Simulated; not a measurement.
## InTe2 (hypothetical): pressure against volume, fitted and tested on a withheld row

System: InTe2 (hypothetical), 1 In and 2 Te in the cell, space group Fm-3m. From the study “Grüneisen parameters and expansion of InTe2 (hypothetical, Fm-3m)”.

Method: DFT PBEsol, scalar-relativistic, plane waves, PAW. Settings shared by all rows: cutoff 420 eV, 10×10×10 k-mesh, Methfessel-Paxton occupations, smearing width 0.15 eV. Imaginary modes appear at V/V0 = 0.97, 0.985, 1, 1.015, 1.03 and 1.05, so too few stable volumes remain for a free-energy fit. The q-mesh is coarse, so only a few wavevectors were solved. In a metal soft modes also hang on the k-mesh and the smearing, which were not converged here.

Each row is one run; the cell is scaled evenly and the fractional positions agree within 0.0002.

Computed values, one withheld (times on 4 threads of Arm Neoverse V1, shared host):

```tsv
volume (Å³/atom)	pressure (GPa)	time
30.426	1.500	2.4 s
30.897	0.713	2.5 s
31.838	-0.665	1.9 s
32.308	?	2 s
32.935	-1.993	1.9 s
```

Choose a law, fit it, and give the withheld pressure (volume = 32.308 Å³/atom).

**Law.** The bulk modulus is B = −dP/d ln V, and it changes with volume, so the pressure is fitted as a parabola in u = ln(V/31.838). In symbols, P = c0 + c1 u + c2 u², with pressure in GPa.

**Fit.** Least squares on 4 rows gives c0 = -0.66659, c1 = -42.8149 and c2 = 108.391.

```tsv
volume (Å³/atom)	u	computed	fit	computed − fit
30.426	-0.045363	1.500	1.4987	0.0013
30.897	-0.030001	0.713	0.7155	-0.0025
31.838	0	-0.665	-0.6666	0.0016
32.935	0.033875	-1.993	-1.9926	-0.0004
```

At V = 31.838, where u = 0, the slope gives B = −dP/d ln V = 42.8 GPa. The fit crosses zero pressure at u = -0.015, V = 31.36 Å³/atom.

**Prediction.** At volume = 32.308 Å³/atom, u = 0.014654, so the law predicts -1.2707 GPa. The computed value is -1.268 GPa, 0.0027 above the prediction (0.2 % of it). The row lies between fitted rows, so this is an interpolation.

[Logs are printed without paths, hosts, clocks, repeated set-up lines and the standing remarks that a program may print on its own settings, such as how far it seeks lower states.]

[Hosts, paths, dates, database ids (printed as entryN), source tags and the programs' standing remarks are cut or masked in the printed files.]

[A step with changed settings may run another functional than the one named; its input shows which.]
